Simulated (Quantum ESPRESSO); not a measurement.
# Cl-SiSi-Cl chair, 1 layer: a series in biaxial strain, part 5 of 7

Aim: how the results for Cl-SiSi-Cl chair, 1 layer change with biaxial strain.

Quantum ESPRESSO 7.5; plane-wave DFT, PBE, GBRV ultrasoft pseudopotentials.

So far. Step 3 (Relaxation with pw.x, -4 %): The relaxation lowers the energy by 4 meV an atom. Step 6 (Bands along a path, -4 %): Along this path the valence top lies at Γ and the conduction bottom at Γ.

**7. Relaxation with pw.x, -3 %**

Contents of m1.relax.in:

```
&control
  prefix = 'm1.relax'
  outdir = './out'
  pseudo_dir = './pseudo'
  nstep = 40
  forc_conv_thr = 0.0003
  calculation = 'relax'
  tstress = .true.
/
&system
  ibrav = 0
  nat = 4
  ntyp = 2
  ecutwfc = 50
  ecutrho = 250
  occupations = 'smearing'
  smearing = 'fd'
  degauss = 0.002
/
&electrons
  conv_thr = 1e-09
  mixing_beta = 0.4
  electron_maxstep = 120
  mixing_mode = 'plain'
/
&ions
/
ATOMIC_SPECIES
  Cl  35.4500  cl_pbe_v1.4.uspp.F.UPF
  Si  28.0850  si_pbe_v1.uspp.F.UPF
CELL_PARAMETERS angstrom
  3.82533737175000 0.00000000000000 0.00000000000000
  -1.91266868636000 3.31283934227000 0.00000000000000
  0.00000000000000 0.00000000000000 20.00000000000000
ATOMIC_POSITIONS crystal
  Cl  0.666666666700 0.333333333300 0.377944611900
  Si  0.666666666700 0.333333333300 0.481954153400
  Si  0.333333333300 0.666666666700 0.518045846600
  Cl  0.333333333300 0.666666666700 0.622055388100
K_POINTS automatic
  12 12 1 0 0 0
```

Started as:

```console
$ OMP_NUM_THREADS=1 mpirun -n 4 pw.x -nk 4 -in m1.relax.in > m1.relax.out
```

Log:

```text
[banner, memory and clock lines left out]
Program PWSCF v.7.5 starts
[...]
Message from routine setup:
[...]
number of electrons       =        22.00
     number of Kohn-Sham states=           15
     kinetic-energy cutoff     =      50.0000  Ry
     charge density cutoff     =     250.0000  Ry
[...]
number of k points=    19  Fermi-Dirac smearing, width (Ry)=  0.0020
[...]
Dense  grid:   114191 G-vectors     FFT dimensions: (  40,  40, 192)
[...]
negative rho (up, down):  2.977E-02 0.000E+00
     Starting wfcs are   16 randomized atomic wfcs
[...]
negative rho (up, down):  2.976E-02 0.000E+00
[...]
estimated scf accuracy    <       0.09294326 Ry
[...]
negative rho (up, down):  2.942E-02 0.000E+00
[...]
estimated scf accuracy    <       0.02449879 Ry
[...]
negative rho (up, down):  2.920E-02 0.000E+00
[...]
estimated scf accuracy    <       0.00219399 Ry
[...]
negative rho (up, down):  2.893E-02 0.000E+00
[...]
estimated scf accuracy    <       0.00039556 Ry
[...]
negative rho (up, down):  2.892E-02 0.000E+00
[...]
estimated scf accuracy    <       0.00005415 Ry
[...]
negative rho (up, down):  2.887E-02 0.000E+00
[...]
estimated scf accuracy    <       0.00000632 Ry
[...]
negative rho (up, down):  2.886E-02 0.000E+00
[...]
estimated scf accuracy    <       0.00000123 Ry
[...]
negative rho (up, down):  2.885E-02 0.000E+00
[...]
estimated scf accuracy    <       0.00000003 Ry
[...]
negative rho (up, down):  2.885E-02 0.000E+00
[...]
estimated scf accuracy    <       0.00000009 Ry
[...]
negative rho (up, down):  2.885E-02 0.000E+00
[...]
estimated scf accuracy    <       0.00000003 Ry
[...]
negative rho (up, down):  2.885E-02 0.000E+00
[...]
estimated scf accuracy    <          1.6E-09 Ry
[...]
negative rho (up, down):  2.885E-02 0.000E+00
[...]
the Fermi energy is    -1.7269 ev
!    total energy              =     -85.96975857 Ry
     estimated scf accuracy    <          1.4E-10 Ry
     smearing contrib. (-TS)   =      -0.00000000 Ry
     internal energy E=F+TS    =     -85.96975857 Ry
[...]
one-electron contribution =    -366.35589385 Ry
     hartree contribution      =     187.53732998 Ry
     xc contribution           =     -27.51746608 Ry
     ewald contribution        =     120.36627137 Ry
     convergence has been achieved in  12 iterations
     negative rho (up, down):  2.885E-02 0.000E+00
[...]
Total force =     0.021169     Total SCF correction =     0.000043
[...]
negative rho (up, down):  2.885E-02 0.000E+00
[...]
negative rho (up, down):  2.883E-02 0.000E+00
[...]
negative rho (up, down):  2.883E-02 0.000E+00
[...]
estimated scf accuracy    <       0.00006646 Ry
[...]
negative rho (up, down):  2.884E-02 0.000E+00
[...]
estimated scf accuracy    <       0.00001292 Ry
[...]
negative rho (up, down):  2.884E-02 0.000E+00
[...]
estimated scf accuracy    <       0.00000223 Ry
[...]
negative rho (up, down):  2.884E-02 0.000E+00
[...]
estimated scf accuracy    <       0.00000030 Ry
[...]
negative rho (up, down):  2.883E-02 0.000E+00
[...]
estimated scf accuracy    <       0.00000006 Ry
[...]
negative rho (up, down):  2.883E-02 0.000E+00
[...]
estimated scf accuracy    <          4.5E-09 Ry
[...]
negative rho (up, down):  2.883E-02 0.000E+00
[...]
the Fermi energy is    -1.5178 ev
!    total energy              =     -85.97007627 Ry
     estimated scf accuracy    <          3.0E-10 Ry
     smearing contrib. (-TS)   =      -0.00000000 Ry
     internal energy E=F+TS    =     -85.97007627 Ry
[...]
one-electron contribution =    -366.38451649 Ry
     hartree contribution      =     187.55940886 Ry
     xc contribution           =     -27.52077822 Ry
     ewald contribution        =     120.37580959 Ry
     convergence has been achieved in   7 iterations
     negative rho (up, down):  2.883E-02 0.000E+00
[...]
Total force =     0.010502     Total SCF correction =     0.000058
[...]
negative rho (up, down):  2.883E-02 0.000E+00
[...]
negative rho (up, down):  2.888E-02 0.000E+00
[...]
negative rho (up, down):  2.886E-02 0.000E+00
[...]
estimated scf accuracy    <       0.00003955 Ry
[...]
negative rho (up, down):  2.885E-02 0.000E+00
[...]
estimated scf accuracy    <       0.00002226 Ry
[...]
negative rho (up, down):  2.884E-02 0.000E+00
[...]
estimated scf accuracy    <       0.00000310 Ry
[...]
negative rho (up, down):  2.884E-02 0.000E+00
[...]
estimated scf accuracy    <       0.00000088 Ry
[...]
negative rho (up, down):  2.883E-02 0.000E+00
[...]
estimated scf accuracy    <       0.00000024 Ry
[...]
negative rho (up, down):  2.883E-02 0.000E+00
[...]
estimated scf accuracy    <       0.00000007 Ry
[...]
negative rho (up, down):  2.883E-02 0.000E+00
[...]
estimated scf accuracy    <          2.4E-09 Ry
[...]
negative rho (up, down):  2.883E-02 0.000E+00
[...]
estimated scf accuracy    <          3.7E-10 Ry
[...]
negative rho (up, down):  2.883E-02 0.000E+00
[...]
estimated scf accuracy    <          1.4E-10 Ry
[...]
negative rho (up, down):  2.883E-02 0.000E+00
[...]
estimated scf accuracy    <          4.1E-11 Ry
[...]
negative rho (up, down):  2.883E-02 0.000E+00
[...]
the Fermi energy is    -1.4911 ev
!    total energy              =     -85.97022707 Ry
     estimated scf accuracy    <          2.4E-13 Ry
     smearing contrib. (-TS)   =      -0.00000000 Ry
     internal energy E=F+TS    =     -85.97022707 Ry
[...]
one-electron contribution =    -365.86924161 Ry
     hartree contribution      =     187.30771455 Ry
     xc contribution           =     -27.51950475 Ry
     ewald contribution        =     120.11080474 Ry
     convergence has been achieved in  11 iterations
     negative rho (up, down):  2.883E-02 0.000E+00
[...]
Total force =     0.007881     Total SCF correction =     0.000002
[...]
negative rho (up, down):  2.883E-02 0.000E+00
[...]
negative rho (up, down):  2.884E-02 0.000E+00
[...]
negative rho (up, down):  2.882E-02 0.000E+00
[...]
estimated scf accuracy    <       0.00000948 Ry
[...]
negative rho (up, down):  2.880E-02 0.000E+00
[...]
estimated scf accuracy    <       0.00000218 Ry
[...]
negative rho (up, down):  2.879E-02 0.000E+00
[...]
estimated scf accuracy    <       0.00000043 Ry
[...]
negative rho (up, down):  2.878E-02 0.000E+00
[...]
estimated scf accuracy    <       0.00000005 Ry
[...]
negative rho (up, down):  2.878E-02 0.000E+00
[...]
estimated scf accuracy    <          2.3E-09 Ry
[...]
negative rho (up, down):  2.878E-02 0.000E+00
[...]
estimated scf accuracy    <          5.4E-10 Ry
[...]
negative rho (up, down):  2.878E-02 0.000E+00
[...]
estimated scf accuracy    <          1.4E-10 Ry
[...]
negative rho (up, down):  2.878E-02 0.000E+00
[...]
the Fermi energy is    -1.4757 ev
!    total energy              =     -85.97031070 Ry
     estimated scf accuracy    <          6.5E-12 Ry
     smearing contrib. (-TS)   =      -0.00000000 Ry
     internal energy E=F+TS    =     -85.97031070 Ry
[...]
one-electron contribution =    -365.07331256 Ry
     hartree contribution      =     186.91218807 Ry
     xc contribution           =     -27.51475370 Ry
     ewald contribution        =     119.70556748 Ry
     convergence has been achieved in   8 iterations
     negative rho (up, down):  2.878E-02 0.000E+00
[...]
Total force =     0.006723     Total SCF correction =     0.000008
[...]
negative rho (up, down):  2.878E-02 0.000E+00
[...]
negative rho (up, down):  2.887E-02 0.000E+00
[...]
negative rho (up, down):  2.884E-02 0.000E+00
[...]
estimated scf accuracy    <       0.00002291 Ry
[...]
negative rho (up, down):  2.882E-02 0.000E+00
[...]
estimated scf accuracy    <       0.00000383 Ry
[...]
negative rho (up, down):  2.880E-02 0.000E+00
[...]
estimated scf accuracy    <       0.00000073 Ry
[...]
negative rho (up, down):  2.879E-02 0.000E+00
[...]
estimated scf accuracy    <       0.00000010 Ry
[...]
negative rho (up, down):  2.879E-02 0.000E+00
[...]
estimated scf accuracy    <          5.7E-09 Ry
[...]
negative rho (up, down):  2.879E-02 0.000E+00
[...]
estimated scf accuracy    <          2.6E-10 Ry
[...]
negative rho (up, down):  2.879E-02 0.000E+00
[...]
estimated scf accuracy    <          1.2E-10 Ry
[...]
negative rho (up, down):  2.879E-02 0.000E+00
[...]
the Fermi energy is    -1.4667 ev
!    total energy              =     -85.97036247 Ry
     estimated scf accuracy    <          2.1E-12 Ry
     smearing contrib. (-TS)   =      -0.00000000 Ry
     internal energy E=F+TS    =     -85.97036247 Ry
[...]
one-electron contribution =    -364.08719077 Ry
     hartree contribution      =     186.41944706 Ry
     xc contribution           =     -27.50780434 Ry
     ewald contribution        =     119.20518558 Ry
     convergence has been achieved in   8 iterations
     negative rho (up, down):  2.879E-02 0.000E+00
[...]
Total force =     0.002708     Total SCF correction =     0.000002
[...]
negative rho (up, down):  2.879E-02 0.000E+00
[...]
negative rho (up, down):  2.880E-02 0.000E+00
[...]
negative rho (up, down):  2.880E-02 0.000E+00
[...]
estimated scf accuracy    <       0.00000305 Ry
[...]
negative rho (up, down):  2.880E-02 0.000E+00
[...]
estimated scf accuracy    <       0.00000066 Ry
[...]
negative rho (up, down):  2.879E-02 0.000E+00
[...]
estimated scf accuracy    <       0.00000004 Ry
[...]
negative rho (up, down):  2.879E-02 0.000E+00
[...]
estimated scf accuracy    <       0.00000002 Ry
[...]
negative rho (up, down):  2.879E-02 0.000E+00
[...]
estimated scf accuracy    <          4.3E-10 Ry
[...]
negative rho (up, down):  2.879E-02 0.000E+00
[...]
estimated scf accuracy    <          2.6E-11 Ry
[...]
negative rho (up, down):  2.879E-02 0.000E+00
[...]
estimated scf accuracy    <          1.3E-11 Ry
[...]
negative rho (up, down):  2.879E-02 0.000E+00
[...]
the Fermi energy is    -1.4684 ev
!    total energy              =     -85.97036712 Ry
     estimated scf accuracy    <          2.3E-13 Ry
     smearing contrib. (-TS)   =      -0.00000000 Ry
     internal energy E=F+TS    =     -85.97036712 Ry
[...]
one-electron contribution =    -363.89929250 Ry
     hartree contribution      =     186.32466553 Ry
     xc contribution           =     -27.50613592 Ry
     ewald contribution        =     119.11039577 Ry
     convergence has been achieved in   8 iterations
     negative rho (up, down):  2.879E-02 0.000E+00
[...]
Total force =     0.000526     Total SCF correction =     0.000001
[...]
negative rho (up, down):  2.879E-02 0.000E+00
[...]
negative rho (up, down):  2.879E-02 0.000E+00
[...]
negative rho (up, down):  2.879E-02 0.000E+00
[...]
estimated scf accuracy    <       0.00000009 Ry
[...]
negative rho (up, down):  2.879E-02 0.000E+00
[...]
estimated scf accuracy    <       0.00000002 Ry
[...]
negative rho (up, down):  2.879E-02 0.000E+00
[...]
estimated scf accuracy    <          3.4E-09 Ry
[...]
negative rho (up, down):  2.879E-02 0.000E+00
[...]
estimated scf accuracy    <          6.6E-10 Ry
[...]
negative rho (up, down):  2.879E-02 0.000E+00
[...]
estimated scf accuracy    <          4.2E-11 Ry
[...]
negative rho (up, down):  2.879E-02 0.000E+00
[...]
estimated scf accuracy    <          3.5E-11 Ry
[...]
negative rho (up, down):  2.879E-02 0.000E+00
[...]
the Fermi energy is    -1.4695 ev
!    total energy              =     -85.97036733 Ry
     estimated scf accuracy    <          9.1E-13 Ry
     smearing contrib. (-TS)   =      -0.00000000 Ry
     internal energy E=F+TS    =     -85.97036733 Ry
[...]
one-electron contribution =    -363.90122877 Ry
     hartree contribution      =     186.32535091 Ry
     xc contribution           =     -27.50603946 Ry
     ewald contribution        =     119.11154999 Ry
     convergence has been achieved in   7 iterations
     negative rho (up, down):  2.879E-02 0.000E+00
[...]
Total force =     0.000027     Total SCF correction =     0.000002
[...]
negative rho (up, down):  2.879E-02 0.000E+00
[...]
```

Elapsed: 2.4 min, on 4 MPI ranks of Intel Xeon Platinum 8488C (Sapphire Rapids), shared host; peak memory 0.87 GiB.

Relaxation path:

```csv
step,energy less that of the first step (eV),largest force (eV/Å)
1,0.0000,0.3846
2,-0.0043,0.1634
3,-0.0064,0.1433
4,-0.0075,0.1109
5,-0.0082,0.0375
6,-0.0083,0.0087
7,-0.0083,0.0005
```

The atoms that moved most (Å):

```csv
atom,dx,dy,dz,length
Si3,0.000,0.000,0.022,0.022
Si2,0.000,0.000,-0.022,0.022
Cl1,0.000,0.000,-0.016,0.016
Cl4,0.000,0.000,0.016,0.016
```

Final coordinates:

```cif
data_structure
_symmetry_space_group_name_H-M 'P 1'
_symmetry_Int_Tables_number 1
_cell_length_a 3.8253
_cell_length_b 3.8253
_cell_length_c 20.0000
_cell_angle_alpha 90.000
_cell_angle_beta 90.000
_cell_angle_gamma 120.000
_cell_volume 253.45
loop_
_atom_site_label
_atom_site_type_symbol
_atom_site_fract_x
_atom_site_fract_y
_atom_site_fract_z
_atom_site_occupancy
Cl1 Cl 0.66667 0.33333 0.37712 1
Si2 Si 0.66667 0.33333 0.48085 1
Si3 Si 0.33333 0.66667 0.51915 1
Cl4 Cl 0.33333 0.66667 0.62288 1
```

The relaxation lowers the energy by 2 meV an atom.

This step gave:

* free energy: -1169.6864 eV
* Fermi energy: -1.470 eV

**8. SCF with pw.x, -3 %**

Contents of m1.scf.in:

```
&control
  prefix = 'm1.scf'
  outdir = './out'
  pseudo_dir = './pseudo'
  calculation = 'scf'
  tprnfor = .true.
/
&system
  ibrav = 0
  nat = 4
  ntyp = 2
  ecutwfc = 40
  ecutrho = 200
  occupations = 'smearing'
  smearing = 'fd'
  degauss = 0.002
  nbnd = 15
/
&electrons
  conv_thr = 1e-09
  mixing_beta = 0.4
  electron_maxstep = 120
  mixing_mode = 'plain'
/
ATOMIC_SPECIES
  Cl  35.4500  cl_pbe_v1.4.uspp.F.UPF
  Si  28.0850  si_pbe_v1.uspp.F.UPF
CELL_PARAMETERS angstrom
  3.82533737175000 0.00000000000000 0.00000000000000
  -1.91266868636000 3.31283934227000 0.00000000000000
  0.00000000000000 0.00000000000000 20.00000000000000
ATOMIC_POSITIONS crystal
  Cl  0.666666666700 0.333333333300 0.377122015400
  Si  0.666666666700 0.333333333300 0.480851545400
  Si  0.333333333300 0.666666666700 0.519148454600
  Cl  0.333333333300 0.666666666700 0.622877984600
K_POINTS automatic
  12 12 1 0 0 0
```

Started as:

```console
$ OMP_NUM_THREADS=1 mpirun -n 4 pw.x -nk 4 -in m1.scf.in > m1.scf.out
```

Log:

```text
[banner, memory and clock lines left out]
Program PWSCF v.7.5 starts
[...]
Message from routine setup:
[...]
number of electrons       =        22.00
     number of Kohn-Sham states=           15
     kinetic-energy cutoff     =      40.0000  Ry
     charge density cutoff     =     200.0000  Ry
[...]
number of k points=    19  Fermi-Dirac smearing, width (Ry)=  0.0020
[...]
Dense  grid:    81687 G-vectors     FFT dimensions: (  36,  36, 180)
[...]
negative rho (up, down):  3.034E-02 0.000E+00
     Starting wfcs are   16 randomized atomic wfcs
[...]
negative rho (up, down):  3.058E-02 0.000E+00
[...]
estimated scf accuracy    <       0.09248923 Ry
[...]
negative rho (up, down):  3.037E-02 0.000E+00
[...]
estimated scf accuracy    <       0.02436031 Ry
[...]
negative rho (up, down):  3.018E-02 0.000E+00
[...]
estimated scf accuracy    <       0.00202149 Ry
[...]
negative rho (up, down):  2.992E-02 0.000E+00
[...]
estimated scf accuracy    <       0.00038470 Ry
[...]
negative rho (up, down):  2.991E-02 0.000E+00
[...]
estimated scf accuracy    <       0.00006013 Ry
[...]
negative rho (up, down):  2.985E-02 0.000E+00
[...]
estimated scf accuracy    <       0.00000817 Ry
[...]
negative rho (up, down):  2.984E-02 0.000E+00
[...]
estimated scf accuracy    <       0.00000164 Ry
[...]
negative rho (up, down):  2.983E-02 0.000E+00
[...]
estimated scf accuracy    <       0.00000004 Ry
[...]
negative rho (up, down):  2.983E-02 0.000E+00
[...]
estimated scf accuracy    <       0.00000007 Ry
[...]
negative rho (up, down):  2.983E-02 0.000E+00
[...]
estimated scf accuracy    <       0.00000003 Ry
[...]
negative rho (up, down):  2.983E-02 0.000E+00
[...]
estimated scf accuracy    <          1.2E-09 Ry
[...]
negative rho (up, down):  2.983E-02 0.000E+00
[...]
the Fermi energy is    -1.4694 ev
!    total energy              =     -85.97023602 Ry
     estimated scf accuracy    <          3.2E-11 Ry
     smearing contrib. (-TS)   =      -0.00000000 Ry
     internal energy E=F+TS    =     -85.97023602 Ry
[...]
one-electron contribution =    -363.90080905 Ry
     hartree contribution      =     186.32511184 Ry
     xc contribution           =     -27.50608878 Ry
     ewald contribution        =     119.11154997 Ry
     convergence has been achieved in  12 iterations
     negative rho (up, down):  2.983E-02 0.000E+00
[...]
Total force =     0.000043     Total SCF correction =     0.000018
[...]
```

Elapsed: 18 s, on 4 MPI ranks; peak memory 0.57 GiB.

Numbers from this step:

```
free energy                          : -1169.6846 eV
Fermi energy                         : -1.469 eV
valence top, on the run's zero       : -2.127 eV
conduction bottom, on the run's zero : -0.9049 eV
gap by band count                    : 1.222 eV
```

(Continued in part 6 of 7.)

[Logs are printed without paths, hosts, clocks, repeated set-up lines and the standing remarks that a program may print on its own settings, such as how far it seeks lower states.]

[Hosts, paths, dates, database ids (printed as entryN), source tags and the programs' standing remarks are cut or masked in the printed files.]

[Maps of the electrostatic potential energy from the unnamed code leave out the sawtooth potential of an applied field or a dipole correction, so their vacuum need not be flat; planar profiles and work functions include it.]
